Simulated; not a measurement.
**Simulated STM of Fe(100)-c(2x2)-Pb surface alloy**

What would an STM show on Fe(100)-c(2x2)-Pb surface alloy at several biases?

Calculated with an electronic-structure code; plane-wave DFT, PBE, built-in PAW, in the first sound run; inputs show where later runs differ.

## Step 1: The structure

The cell holds 10 atoms: 9 Fe and 1 Pb. Its edges and angles: a = 4.059 Å, b = 4.059 Å, c = 23.264 Å, α = 90.0°, β = 90.0°, γ = 90.0°. Vacuum lies along c.

## Step 2: Relaxing the slab

The structure is relaxed first, because levels and dipoles at a surface follow the positions of the outer atoms.

Contents of input.yaml:

```yaml
crystal:
  lattice:
    - [4.058792924, 0.0, 0.0]
    - [0.0, 4.058792924, 0.0]
    - [0.0, 0.0, 23.264]
  atoms:
    - { symbol: Fe, position: [0.0, 0.0, 0.3653713893], spin: 2.5 }
    - { symbol: Fe, position: [0.5, 0.5, 0.3653713893], spin: 2.5 }
    - { symbol: Fe, position: [0.0, 0.5, 0.4270546768], spin: 2.5 }
    - { symbol: Fe, position: [0.5, 0.0, 0.4270546768], spin: 2.5 }
    - { symbol: Fe, position: [0.0, 0.0, 0.4887379642], spin: 2.5 }
    - { symbol: Fe, position: [0.5, 0.5, 0.4887379642], spin: 2.5 }
    - { symbol: Fe, position: [0.0, 0.5, 0.5504212517], spin: 2.5 }
    - { symbol: Fe, position: [0.5, 0.0, 0.5504212517], spin: 2.5 }
    - { symbol: Fe, position: [0.0, 0.0, 0.6121045392], spin: 2.5 }
    - { symbol: Pb, position: [0.5, 0.5, 0.6346286107] }
magnetization:
  spin_polarized: true
kpoints:
  mp_grid: { grid: [7, 7, 1] }
hamiltonian:
  xc: pbe
scf:
  occupations: { method: fermi_dirac, width: 0.1 }
  convergence: { dr2_threshold: 1.0e-08 }
efield:
  axis: 3
  dipole_correction: true
  ramp_position: 0.97
  ramp_width: 0.06
relax:
  f_tol: 0.015
  max_steps: 90
  constraints: [{ sites: [0, 1, 2, 3] }]
output:
  write_potential: true
  write_density: true
  volumetric_format: npy
```

Run with:

```bash
$ dft run input.yaml --threads 4 --pin off --max-ram 6144MiB --backend cpu --events-out ev --progress --plain --runs-dir out
```

Numbers of over 12 decimals in the logs are rounded to 6 here.

Log:

```text
Engine: dft, x86_64-unknown-linux-gnu
Pseudopotentials: kind: paw
Pseudopotential: Fe, paw, valence charge 16, recommended cutoff 420 eV (normal), Fe.paw
Pseudopotential: Pb, paw, valence charge 14, recommended cutoff 420 eV (normal), Pb.paw
Functional definition: PBE
  parameter kappa = 0.804
  parameter beta = 0.066725
  exchange = pbe_x(kappa = kappa, mu = beta*pi^2/3)
  correlation = pbe_c(beta = beta)
Crystal: 10 atoms, lattice volume = 383.246 Å³
Basis set: ecut = 420 eV, 7517 PW (Γ), exchange–correlation on 60×60×320 points (8 copies of the dense FFT grid, shifted against one another)
Bands: 109, of which v1, the nominal top of the filled ones, is band 79 counted from 1 (78 counted from 0)
Symmetry: 8 space group operations
k-points: 10 of 49
Non-local potential: Fe, projectors of the file, l = 0: 3, l = 1: 2, l = 2: 3, l = 3: 1
Non-local potential: Pb, projectors of the file, l = 0: 2, l = 1: 2, l = 2: 2, l = 3: 2
PAW form: soft (Blöchl's): semilocal exchange-correlation on the pseudo side does not see the compensation charge
PAW one-centre angular grid: Fe, 590 points (default); XC on 64 Gauss nodes
PAW one-centre angular grid: Pb, 590 points (default); XC on 64 Gauss nodes
Initial density: superposition of atomic densities (neutral atoms: chi_scale 0, normalization atom)
Starting moments: Σ|m| = 22.5 μB on 9 of 10 sites
Initial wavefunctions: pseudopotential atomic-orbital guess
Functional: x = pbe(κ = 0.804, μ = 0.219515), c = pbe(β = 0.066725)
SCF iter   1: F=—  HF=-52224.827896 eV  |F-HF|=—  |Δ(HF+E_count)|=         —  Δρ=3.79e-2 (↑1.56e-2 ↓3.79e-2)  dr2=3.01e1  dr2_m=1.61e0  M=22.188 μB ∫|m|=22.627 μB  β_m=1.00  ethr=3.10e-3  p=-0.000 e·Å  D=-7.60e-7 V/Å  ΔV_dip=0.00 eV  dr2_dipole=6.42e-1  V_vac-E_F(+/−)=7.20/7.20 eV  ⟨swp⟩=10.8  Hψ=11836  notcnv=0  defer=81
Mixer restart at iter 1: flushing history
efield: sawtooth ramp at fractional position 0.9700 (set: `efield.ramp_position`, or a place that a band, a saddle search or an elastic batch's reference lends), width 0.0600; the density the first Hamiltonian is built on has a dipole p = -0.000 e·Å; the dipole correction subtracts the counter field D = -7.60e-7 V/Å, which shifts the + side's vacuum level by +0.00 eV against the − side's; the planar-averaged density in the ramp window peaks in size at 3.3e-6 e/Å³
preconditioner: auto → LDOS  [metal: Δε(μ)=0.009 eV  Ē_g=7.910 eV  σ=0.100 eV  W_gap=0.02  n_scr=96 (ndim 8)  ℏωp=17.6 eV  f_vac=0.586  D(μ)=11.20/eV (n_scr^D=88)]
spin=Collinear: LDOS preconditioning applied to the charge; magnetization (m = ρ↑ − ρ↓) channel mixes plain (no charge-response kernel on spin).
SCF iter   2: F=—  HF=-52222.022633 eV  |F-HF|=—  |Δ(HF+E_count)|=    2.81e0  Δρ=1.35e-2 (↑1.35e-2 ↓9.61e-3)  dr2=6.04e0  dr2_m=2.05e-1  M=22.469 μB ∫|m|=23.429 μB  β_m=0.36  ethr=3.10e-3  p=0.005 e·Å  D=2.43e-3 V/Å  ΔV_dip=-0.06 eV  dr2_dipole=5.58e-2  V_vac-E_F(+/−)=5.75/5.80 eV  ⟨swp⟩=2.9  Hψ=3763  notcnv=0  defer=188
density mixer auto → msr1: a metal under ldos (density of states about μ 2.28 of a free-electron gas's, 96 screened modes)
SCF iter   3: F=—  HF=-52224.753753 eV  |F-HF|=—  |Δ(HF+E_count)|=    2.73e0  Δρ=6.12e-3 (↑6.12e-3 ↓4.07e-3)  dr2=4.39e-1  dr2_m=4.19e-2  M=22.551 μB ∫|m|=23.719 μB  β_m=0.44  ethr=3.10e-3  p=0.009 e·Å  D=4.08e-3 V/Å  ΔV_dip=-0.09 eV  dr2_dipole=1.59e-2  V_vac-E_F(+/−)=4.63/4.73 eV  ⟨swp⟩=2.8  Hψ=3126  notcnv=0  defer=177
SCF iter   4: F=—  HF=-52226.313734 eV  |F-HF|=—  |Δ(HF+E_count)|=    1.56e0  Δρ=3.99e-3 (↑3.99e-3 ↓3.11e-3)  dr2=1.65e-1  dr2_m=2.97e-2  M=22.751 μB ∫|m|=23.996 μB  β_m=0.66  ethr=2.78e-4  p=0.009 e·Å  D=4.04e-3 V/Å  ΔV_dip=-0.09 eV  dr2_dipole=5.61e-2  V_vac-E_F(+/−)=4.13/4.23 eV  ⟨swp⟩=3.1  Hψ=3771  notcnv=0  defer=159
SCF iter   5: F=—  HF=-52226.877739 eV  |F-HF|=—  |Δ(HF+E_count)|=         —  Δρ=3.97e-3 (↑3.97e-3 ↓3.71e-3)  dr2=4.96e-2  dr2_m=4.67e-2  M=23.170 μB ∫|m|=24.437 μB  β_m=0.66  ethr=1.05e-4  p=-0.003 e·Å  D=-1.48e-3 V/Å  ΔV_dip=0.03 eV  dr2_dipole=1.18e-2  V_vac-E_F(+/−)=4.06/4.02 eV  ⟨swp⟩=2.2  Hψ=4092  notcnv=0  defer=160
SCF iter   6: F=—  HF=-52226.889499 eV  |F-HF|=—  |Δ(HF+E_count)|=   1.18e-2  Δρ=1.47e-3 (↑1.47e-3 ↓1.05e-3)  dr2=2.23e-3  dr2_m=5.05e-3  M=23.149 μB ∫|m|=24.455 μB  β_m=0.79  ethr=3.14e-5  p=-0.009 e·Å  D=-4.23e-3 V/Å  ΔV_dip=0.10 eV  dr2_dipole=1.41e-4  V_vac-E_F(+/−)=4.03/3.93 eV  ⟨swp⟩=2.0  Hψ=3195  notcnv=0  defer=160
SCF iter   7: F=—  HF=-52226.890130 eV  |F-HF|=—  |Δ(HF+E_count)|=   6.31e-4  Δρ=7.24e-4 (↑7.24e-4 ↓7.00e-4)  dr2=2.80e-3  dr2_m=8.61e-4  M=23.170 μB ∫|m|=24.492 μB  β_m=0.77  ethr=1.41e-6  p=-0.012 e·Å  D=-5.62e-3 V/Å  ΔV_dip=0.13 eV  dr2_dipole=2.78e-6  V_vac-E_F(+/−)=4.04/3.90 eV  ⟨swp⟩=3.0  Hψ=4641  notcnv=0  defer=156
SCF iter   8: F=—  HF=-52226.889729 eV  |F-HF|=—  |Δ(HF+E_count)|=   4.01e-4  Δρ=3.59e-4 (↑3.59e-4 ↓1.80e-4)  dr2=5.36e-4  dr2_m=1.12e-4  M=23.167 μB ∫|m|=24.491 μB  β_m=0.67  ethr=1.41e-6  p=-0.012 e·Å  D=-5.67e-3 V/Å  ΔV_dip=0.13 eV  dr2_dipole=2.46e-5  V_vac-E_F(+/−)=4.04/3.91 eV  ⟨swp⟩=2.0  Hψ=4074  notcnv=0  defer=156
SCF iter   9: F=—  HF=-52226.889557 eV  |F-HF|=—  |Δ(HF+E_count)|=   1.72e-4  Δρ=1.09e-4 (↑1.09e-4 ↓5.75e-5)  dr2=9.12e-5  dr2_m=7.91e-6  M=23.168 μB ∫|m|=24.495 μB  β_m=0.61  ethr=3.40e-7  p=-0.013 e·Å  D=-5.91e-3 V/Å  ΔV_dip=0.14 eV  dr2_dipole=1.11e-5  V_vac-E_F(+/−)=4.04/3.90 eV  ⟨swp⟩=2.7  Hψ=4060  notcnv=0  defer=156
SCF iter  10: F=—  HF=-52226.889559 eV  |F-HF|=—  |Δ(HF+E_count)|=   2.05e-6  Δρ=4.19e-5 (↑4.19e-5 ↓3.04e-5)  dr2=9.71e-6  dr2_m=2.18e-6  M=23.170 μB ∫|m|=24.497 μB  β_m=0.69  ethr=5.77e-8  p=-0.013 e·Å  D=-5.91e-3 V/Å  ΔV_dip=0.14 eV  dr2_dipole=8.37e-7  V_vac-E_F(+/−)=4.04/3.90 eV  ⟨swp⟩=3.0  Hψ=3528  notcnv=0  defer=156
SCF iter  11: F=—  HF=-52226.889570 eV  |F-HF|=—  |Δ(HF+E_count)|=   1.07e-5  Δρ=5.29e-5 (↑5.29e-5 ↓2.03e-5)  dr2=1.24e-5  dr2_m=1.36e-6  M=23.172 μB ∫|m|=24.499 μB  β_m=0.53  ethr=6.15e-9  p=-0.012 e·Å  D=-5.87e-3 V/Å  ΔV_dip=0.14 eV  dr2_dipole=4.29e-8  V_vac-E_F(+/−)=4.04/3.90 eV  ⟨swp⟩=2.8  Hψ=4210  notcnv=0  defer=156
SCF iter  12: F=—  HF=-52226.889566 eV  |F-HF|=—  |Δ(HF+E_count)|=   4.19e-6  Δρ=6.04e-6 (↑6.04e-6 ↓5.99e-6)  dr2=1.47e-7  dr2_m=9.68e-8  M=23.171 μB ∫|m|=24.498 μB  β_m=0.65  ethr=6.15e-9  p=-0.012 e·Å  D=-5.87e-3 V/Å  ΔV_dip=0.14 eV  dr2_dipole=4.01e-8  V_vac-E_F(+/−)=4.04/3.90 eV  ⟨swp⟩=2.0  Hψ=3293  notcnv=0  defer=156
[...]
preconditioner: auto → LDOS  [metal: Δε(μ)=0.025 eV  Ē_g=7.582 eV  σ=0.100 eV  W_gap=0.06  n_scr=40 (ndim 8)  ℏωp=17.6 eV  f_vac=0.596  D(μ)=9.37/eV (n_scr^D=58)]
spin=Collinear: LDOS preconditioning applied to the charge; magnetization (m = ρ↑ − ρ↓) channel mixes plain (no charge-response kernel on spin).
SCF iter   2: F=—  HF=-52226.944836 eV  |F-HF|=—  |Δ(HF+E_count)|=   3.01e-4  Δρ=3.54e-5 (↑3.54e-5 ↓3.24e-5)  dr2=2.88e-5  dr2_m=3.81e-7  M=22.964 μB ∫|m|=24.239 μB  β_m=0.34  ethr=4.12e-8  p=-0.009 e·Å  D=-4.29e-3 V/Å  ΔV_dip=0.10 eV  dr2_dipole=8.65e-6  V_vac-E_F(+/−)=4.01/3.91 eV  ⟨swp⟩=2.0  Hψ=3291  notcnv=0  defer=163
density mixer auto → msr1: a metal under ldos (density of states about μ 2.13 of a free-electron gas's, 96 screened modes)
SCF iter   3: F=—  HF=-52226.944838 eV  |F-HF|=—  |Δ(HF+E_count)|=   1.84e-6  Δρ=2.67e-5 (↑2.67e-5 ↓1.82e-5)  dr2=1.04e-5  dr2_m=7.23e-7  M=22.964 μB ∫|m|=24.239 μB  β_m=0.63  ethr=1.82e-8  p=-0.009 e·Å  D=-4.30e-3 V/Å  ΔV_dip=0.10 eV  dr2_dipole=3.02e-6  V_vac-E_F(+/−)=4.01/3.91 eV  ⟨swp⟩=1.1  Hψ=2192  notcnv=0  defer=163
SCF iter   4: F=—  HF=-52226.944843 eV  |F-HF|=—  |Δ(HF+E_count)|=   5.11e-6  Δρ=1.38e-5 (↑1.38e-5 ↓7.81e-6)  dr2=1.20e-6  dr2_m=2.42e-7  M=22.964 μB ∫|m|=24.239 μB  β_m=0.60  ethr=6.56e-9  p=-0.009 e·Å  D=-4.34e-3 V/Å  ΔV_dip=0.10 eV  dr2_dipole=3.78e-9  V_vac-E_F(+/−)=4.01/3.91 eV  ⟨swp⟩=2.0  Hψ=2817  notcnv=0  defer=163
SCF iter   5: F=—  HF=-52226.944843 eV  |F-HF|=—  |Δ(HF+E_count)|=   3.59e-7  Δρ=8.45e-6 (↑8.45e-6 ↓4.36e-6)  dr2=1.46e-7  dr2_m=1.09e-7  M=22.964 μB ∫|m|=24.239 μB  β_m=0.67  ethr=7.59e-10  p=-0.009 e·Å  D=-4.34e-3 V/Å  ΔV_dip=0.10 eV  dr2_dipole=1.25e-9  V_vac-E_F(+/−)=4.01/3.91 eV  ⟨swp⟩=2.1  Hψ=3672  notcnv=0  defer=163
SCF iter   6: F=—  HF=-52226.944843 eV  |F-HF|=—  |Δ(HF+E_count)|=   1.69e-7  Δρ=3.47e-6 (↑3.47e-6 ↓2.24e-6)  dr2=1.01e-7  dr2_m=1.31e-8  M=22.964 μB ∫|m|=24.239 μB  β_m=0.59  ethr=9.24e-11  p=-0.009 e·Å  D=-4.34e-3 V/Å  ΔV_dip=0.10 eV  dr2_dipole=1.12e-10  V_vac-E_F(+/−)=4.01/3.91 eV  ⟨swp⟩=2.8  Hψ=3970  notcnv=0  defer=163
SCF iter   7: F=—  HF=-52226.944844 eV  |F-HF|=—  |Δ(HF+E_count)|=   1.62e-8  Δρ=1.39e-6 (↑1.39e-6 ↓7.99e-7)  dr2=1.07e-8  dr2_m=2.35e-9  M=22.964 μB ∫|m|=24.239 μB  β_m=0.59  ethr=6.36e-11  p=-0.009 e·Å  D=-4.34e-3 V/Å  ΔV_dip=0.10 eV  dr2_dipole=1.36e-9  V_vac-E_F(+/−)=4.01/3.91 eV  ⟨swp⟩=2.0  Hψ=2907  notcnv=0  defer=163
SCF iter   8: F=—  HF=-52226.944844 eV  |F-HF|=—  |Δ(HF+E_count)|=   3.86e-9  Δρ=6.08e-7 (↑6.08e-7 ↓4.59e-7)  dr2=3.42e-9  dr2_m=6.21e-10  M=22.964 μB ∫|m|=24.239 μB  β_m=0.62  ethr=6.74e-12  p=-0.009 e·Å  D=-4.34e-3 V/Å  ΔV_dip=0.10 eV  dr2_dipole=1.31e-10  V_vac-E_F(+/−)=4.01/3.91 eV  ⟨swp⟩=2.4  Hψ=3640  notcnv=0  defer=163
SCF iter   9: F=-52226.944844 eV  HF=-52226.944844 eV  |F-HF|=1.31e-10  |Δ(HF+E_count)|=   5.97e-9  Δρ=4.27e-7 (↑2.69e-7 ↓4.27e-7)  dr2=1.25e-9  dr2_m=2.29e-10  M=22.964 μB ∫|m|=24.239 μB  ethr=2.16e-12  p=-0.009 e·Å  D=-4.34e-3 V/Å  ΔV_dip=0.10 eV  dr2_dipole=1.32e-10  V_vac-E_F(+/−)=4.01/3.91 eV  ⟨swp⟩=6.2  Hψ=11901  notcnv=0
SCF 4 converged in 9 iterations: F = -52226.944844 eV  dr2 = 1.25e-9
relax step   4: F+E_penalty+E_count = -52226.94484351 eV  Δ(F+E_penalty+E_count) = -4.568e-5 eV  max|allowed force component| = 8.978e-4 eV/Å  Δτ_max = 0.0049 Å  (9 SCF iters, accepted)
NSCF: frozen V_eff on 10 k-points
the band table was solved once a step of the walk had ended and its energy, with any forces and stress, was formed, with the checks that follow a solve (11615 applications of the Hamiltonian). They found nothing against the state; the energy, forces and stress were not computed again (output.eigenvalues in the input reference)
WARN: The output density's exchange-correlation potential varies sharply where the density is thin. Do not read a vacuum level from v_tot or v_xc, or from such a field of the output density. On a cell that repeats whose density bears no net charge and no dipole along the vacuum's axis use v_es (v_loc + v_h of the components); under efield.dipole_correction with no amplitude use v_es + v_field, which holds any externa [...]
SCF converged after 9 iterations
Magnetization: 22.9642 μB (90.4821 up, 67.5179 down)
Absolute magnetization: 24.2445 μB (∫|ρ↑−ρ↓|, with the PAW one-centre terms)
Spin contamination: 0.5048 ħ² per cell (⟨S²⟩ above its minimum at these occupations)
Per-site moments (μB) at R_I (Å): [(2.984424, 1.025266), (2.966363, 1.025266), (2.435088, 1.023225), (2.435088, 1.023225), (2.436216, 1.018535), (2.456006, 1.020189), (2.314460, 1.002894), (2.314460, 1.002894), (2.584931, 1.002894), (-0.058122, 1.191081)]
Free energy (F): -52226.944844 eV
Harris-Foulkes:  -52226.944844 eV  (|F-HF|=1.31e-10)
Internal energy: -52226.633482 eV  (E = F + TS)
E sigma→0 (E₀):  -52226.789163 eV
Entropy (-TS):   -0.311361 eV (-31.136 meV/atom)
Fermi energy:    3.327722 eV
Dipole field:    D = -0.004327 V/Å  (p = -0.009165 e·Å, saw-weighted, corrected)
Work function:   Φ+ = 4.0080 eV   Φ− = 3.9074 eV
Levels:          The Fermi level and band energies are counted from a zero that moves with the ramp; work functions are not
--- Per-component energies (eV) ---
  E_band       = -4236.106344
  E_kinetic    = 3426.530315
  E_local      = -272252.609744  (includes V_loc(G=0)·N_el)
  E_nonlocal   = 2342.441447
  E_hartree    = 133392.694877
  E_xc         = -1269.706558
  E_vxc        = -1482.467145  (∫ρ·V_xc dr)
  E_paw        = -22721.012467  (= ΣΔE_a)
  E_vpaw       = -3055.214535  (= ΣTr[D̂ρ^β])
  E_aug_tail   = 0.007449  (compensation charges beyond the density's cutoff)
  E_efield     = 0.000020  (sawtooth field / dipole correction)
  E_vefield    = -0.181832  (∫n·V_field dr)
  E_ewald      = 104855.021180
  E_smearing   = -0.311361  (= −TS)
  E_closure    = -0.000000  (closes the sum)
  Σ components = -52226.944844   (vs F -52226.944844, Δ=0.00e0)
--- Forces (eV/Å), atoms counted from 1 ---
  atom   1  Fe     0.00000000     0.00000000     0.36592627
  atom   2  Fe     0.00000000     0.00000000     0.40406675
  atom   3  Fe     0.00000000     0.00000000    -0.38508345
  atom   4  Fe    -0.00000000     0.00000000    -0.38508345
  atom   5  Fe     0.00000000     0.00000000    -0.00089776
  atom   6  Fe    -0.00000000     0.00000000     0.00012292
  atom   7  Fe     0.00000000     0.00000000     0.00029956
  atom   8  Fe    -0.00000000     0.00000000     0.00029956
  atom   9  Fe     0.00000000     0.00000000     0.00060744
  atom  10  Pb    -0.00000000     0.00000000    -0.00026798
  max |Σ_I F_I| component: 1.01e-5 eV/Å
--- Band table (eV; the first three rows and the last of 20) ---
  k-point 0 ↑: bands = [... 75 lower, 1.9852, 2.1457, 2.1650, 2.1714, 2.1714, 2.2605, 2.2756, 2.3277, ... 26 higher]
  k-point 1 ↑: bands = [... 75 lower, 1.9079, 1.9312, 2.1208, 2.1457, 2.1917, 2.2149, 2.2416, 2.2854, ... 26 higher]
  k-point 2 ↑: bands = [... 75 lower, 1.9222, 1.9417, 2.0197, 2.0626, 2.1187, 2.1317, 2.1869, 2.2221, ... 26 higher]
  k-point 9 ↓: bands = [... 75 lower, 4.3179, 4.4694, 4.5835, 4.6443, 4.7342, 4.7557, 4.7851, 4.8247, ... 26 higher]
--- Relaxed structure (4 steps of the walk, 4 accepted, 0 SCFs on fresh bases) ---
  F+E_penalty+E_count = -52226.94484351 eV   max|allowed force component| = 8.978e-4 eV/Å
  atoms:
    - { symbol: Fe, position: [0.0, 0.0, 0.365371] }
    - { symbol: Fe, position: [0.5, 0.5, 0.365371] }
    - { symbol: Fe, position: [0.0, 0.5, 0.427055] }
    - { symbol: Fe, position: [0.5, 0.0, 0.427055] }
    - { symbol: Fe, position: [0, 0.0, 0.488671] }
    - { symbol: Fe, position: [0.5, 0.5, 0.488369] }
    - { symbol: Fe, position: [0, 0.5, 0.549131] }
    - { symbol: Fe, position: [0.5, 0.0, 0.549131] }
    - { symbol: Fe, position: [0, 0.0, 0.606682] }
    - { symbol: Pb, position: [0.5, 0.5, 0.637423] }
```

Wall time 41 s (4 threads of AMD EPYC 9R45 (Zen 5), shared host); peak memory 1.5 GiB.

Step by step:

```tsv
step	energy less that of the first step (eV)	largest force component (eV/Å)
1	0.0000	0.6293
2	-0.0450	0.2847
3	-0.0552	0.0157
4	-0.0553	0.0009
```

Forces are held to the 8 operations that the run works with; a distortion that breaks them can't arise in this run.

The atoms that moved most (Å):

```tsv
atom	dx	dy	dz	length
Fe9	0.000	0.000	-0.126	0.126
Pb10	0.000	0.000	0.065	0.065
Fe7	0.000	0.000	-0.030	0.030
Fe8	0.000	0.000	-0.030	0.030
Fe6	0.000	0.000	-0.009	0.009
```

Numbers from this step:

* energy at zero smearing: -52226.7892 eV
* total moment: 22.96 μB
* work function, upper face: 4.008 eV
* work function, lower face: 3.907 eV
* dipole along the normal: -0.009165 e·Å
* step between the vacuum levels: 0.1007 eV

Site moment by atom:

```tsv
atom	site moment (μB)
Fe1	2.98
Fe2	2.97
Fe3	2.44
Fe4	2.44
Fe5	2.44
Fe6	2.46
Fe7	2.31
Fe8	2.31
Fe9	2.58
Pb10	-0.06
```

The relaxation took 4 steps and lowered the energy by 0.055 eV; the largest force on the free atoms ends at 9.0e-4 eV/Å.

The work function of the upper face is 4.01 eV.

[end of part 1 of 3]

[Logs are printed without paths, hosts, clocks, repeated set-up lines and the standing remarks that a program may print on its own settings, such as how far it seeks lower states.]

[Hosts, paths, dates, database ids (printed as entryN), source tags and the programs' standing remarks are cut or masked in the printed files.]
